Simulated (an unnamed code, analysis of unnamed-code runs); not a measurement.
# A hop of Be in MgB2C2 (Pnnm), charge 0, part 2 of 5

How high is the barrier when Be changes place in MgB2C2 (Pnnm)? The case: Be_i hop between interstitial places, charge 0, in a cell of 60 host atoms with 1 Be put in.

unnamed code; plane-wave PAW DFT, PBEsol; nudged elastic band between two relaxed defect structures.

So far: The starting structure; Relaxation of the start point, charge 0.

## 3. Relaxation of the end point, charge 0

Level of this step: plane-wave PAW DFT, PBEsol; relaxation of all atoms of a defect supercell (unnamed code).

The end point is relaxed in the same cell and settings, so that the two energies compare. Atoms more than 3.2 Å from the middle of the hop start where the first relaxation left them, the nearer ones on or close to their ideal places, with small random displacements.

q0.end/input.yaml reads:

```yaml
crystal:
  lattice:
    - [4.61704896, 7.1710112, 0.0]
    - [-4.61704896, 7.1710112, 0.0]
    - [0.0, 0.0, 8.29768847]
  atoms:
    - { symbol: Mg, position: [0.0004202, 0.49000255, 0.16872679] }
    - { symbol: Mg, position: [0.50373605, 0.00464119, 0.16654846] }
[... 3 atom lines left out ...]
    - { symbol: B, position: [0.80686491, 0.92274145, 0.16666667] }
[... 6 atom lines left out ...]
    - { symbol: C, position: [0.00257364, 0.21824658, 0.16666667] }
[... 1 atom line left out ...]
    - { symbol: C, position: [0.49742636, 0.28175342, 0.16666667] }
[... 7 atom lines left out ...]
    - { symbol: Mg, position: [0.0, 0.0, 0.33333333] }
[... 2 atom lines left out ...]
    - { symbol: B, position: [0.80686491, 0.92274145, 0.5] }
[... 3 atom lines left out ...]
    - { symbol: B, position: [0.92274145, 0.30686491, 0.33333333] }
[... 1 atom line left out ...]
    - { symbol: B, position: [0.57725855, 0.19313509, 0.33333333] }
    - { symbol: C, position: [0.00257364, 0.21824658, 0.5] }
[... 1 atom line left out ...]
    - { symbol: C, position: [0.49742636, 0.28175342, 0.5] }
[... 2 atom lines left out ...]
    - { symbol: C, position: [0.71824658, 0.00257364, 0.33333333] }
[... 1 atom line left out ...]
    - { symbol: C, position: [0.78175342, 0.49742636, 0.33333333] }
[... 20 atom lines left out ...]
    - { symbol: Be, position: [0.7698, 0.1846, 0.4989] }
basis:
  ecutwfc: 420
  xc_grid: 2
hamiltonian:
  xc: pbesol
kpoints:
  mp_grid: { grid: [1, 1, 1], shift: [0.25, 0.25, 0.25] }
scf:
  occupations: { method: fixed }
  max_iter: 120
output:
  forces: true
relax:
  f_tol: 0.02
  max_steps: 70
  random_displacement: { amplitude: 0.01, seed: 7670 }
```

Launch:

```console
$ dft run input.yaml --threads 4 --pin off --max-ram 7536MiB --backend cpu --events-out ev --progress --plain --runs-dir out
```

Numbers of over 12 decimals in the logs are rounded to 6 here.

Output:

```text
[...]
Crystal: 61 atoms, lattice volume = 549.455 Å³
Basis set: ecut = 420 eV, 10723 PW (Γ), exchange–correlation on 120×120×120 points (8 copies of the dense FFT grid, shifted against one another)
Bands: 206, of which v1, the nominal top of the filled ones, is band 145 counted from 1 (144 counted from 0)
Symmetry: 1 space group operations
k-points: 1
[...]
SCF iter   1: F=—  HF=-32625.014075 eV  |F-HF|=—  |Δ(HF+E_count)|=         —  Δρ=6.88e-3  dr2=3.20e-1  ethr=1.77e-3  ⟨swp⟩=5.0  Hψ=685  notcnv=0  defer=57
[...]
SCF iter   7: F=-32624.930988 eV  HF=-32624.930988 eV  |F-HF|=1.89e-7  |Δ(HF+E_count)|=   1.02e-6  Δρ=9.58e-6  dr2=1.05e-6  ethr=3.45e-9  ⟨swp⟩=4.0  Hψ=467  notcnv=0
SCF 1 converged in 7 iterations: F = -32624.930988 eV  dr2 = 1.05e-6
[...]
--- Relaxed structure (8 steps of the walk, 7 accepted, 0 SCFs on fresh bases) ---
  F+E_penalty+E_count = -32626.40694021 eV   max|allowed force component| = 1.151e-2 eV/Å
  atoms:
    - { symbol: Mg, position: [0.000132, 0.493302, 0.165633] }
    - { symbol: Mg, position: [0.503736, 0.001138, 0.164421] }
    [... 3 atoms left out ...]
    - { symbol: B, position: [0.810974, 0.918202, 0.164589] }
    [... 6 atoms left out ...]
    - { symbol: C, position: [-0.007510, 0.215620, 0.166183] }
    [... 1 atom left out ...]
    - { symbol: C, position: [0.505820, 0.283141, 0.165174] }
    [... 7 atoms left out ...]
    - { symbol: Mg, position: [0.015864, -0.018544, 0.329091] }
    [... 6 atoms left out ...]
    - { symbol: B, position: [0.908952, 0.303684, 0.330539] }
    [... 1 atom left out ...]
    - { symbol: B, position: [0.587015, 0.193566, 0.328732] }
    - { symbol: C, position: [-0.020413, 0.207409, 0.499952] }
    [... 1 atom left out ...]
    - { symbol: C, position: [0.512139, 0.282966, 0.498205] }
    [... 2 atoms left out ...]
    - { symbol: C, position: [0.724338, 3.520918396737738e-5, 0.329891] }
    [... 22 atoms left out ...]
    - { symbol: Be, position: [0.766503, 0.186596, 0.530385] }
[key lines of the parts left out:]
SCF converged after 5 iterations
Free energy (F): -32626.406940 eV
Fermi energy:    9.182975 eV
```

Elapsed: 54 s, on 4 threads of Arm Neoverse N1, shared host; peak memory 0.86 GiB; 3.3 min of CPU time.

The steps of the relaxation:

```
step  energy less that of the first step (eV)  largest force component (eV/Å)
   1                                   0.0000                          2.0966
   2                                  -1.0319                          1.0577
   3                                  -1.3962                          0.5047
   4                                  -1.4582                          0.1961
   5                                  -1.4712                          0.0642
   6                                  -1.4626                          0.1338
   7                                  -1.4757                          0.0249
   8                                  -1.4760                          0.0115
```

Relaxation step 6 was tried and not accepted.

The atoms that moved most (Å, from the sites as typed, ahead of the random displacement):

```
atom      dx      dy      dz  length
Mg43   0.275   0.038   0.019   0.278
Be61  -0.024  -0.009   0.262   0.263
 C33  -0.056  -0.243   0.000   0.249
Mg23   0.159  -0.019  -0.034   0.164
 C58  -0.004   0.152  -0.013   0.153
 Mg3  -0.136   0.006   0.028   0.139
 B30  -0.049  -0.122  -0.022   0.133
 C35   0.062   0.114  -0.014   0.131
```

Neighbours of Be61 at the end:

```
atom  distance (Å)
 B52         1.899
 C33         1.914
 C58         1.976
 C35         1.994
 B26         2.137
 B50         2.159
 B32         2.252
 C38         2.429
```

Read from the output:

```yaml
free_energy: -32626.4069 eV
r_m_s_move_of_the_farther_half_of_the_atoms: 0.07370 Å
largest_move_from_the_ideal_geometry_of_this_structure_a_common_shift_of_the_far_atoms_taken_out: 0.3186 Å
```

The relaxation gained 1.476 eV and ended with a largest force component of 0.012 eV/Å. The end lies within 1 meV of the start.

(Continued in part 3 of 5.)

[Logs are printed without paths, hosts, clocks, repeated set-up lines and the standing remarks that a program may print on its own settings, such as how far it seeks lower states.]

[Hosts, paths, dates, database ids (printed as entryN), source tags and the programs' standing remarks are cut or masked in the printed files.]
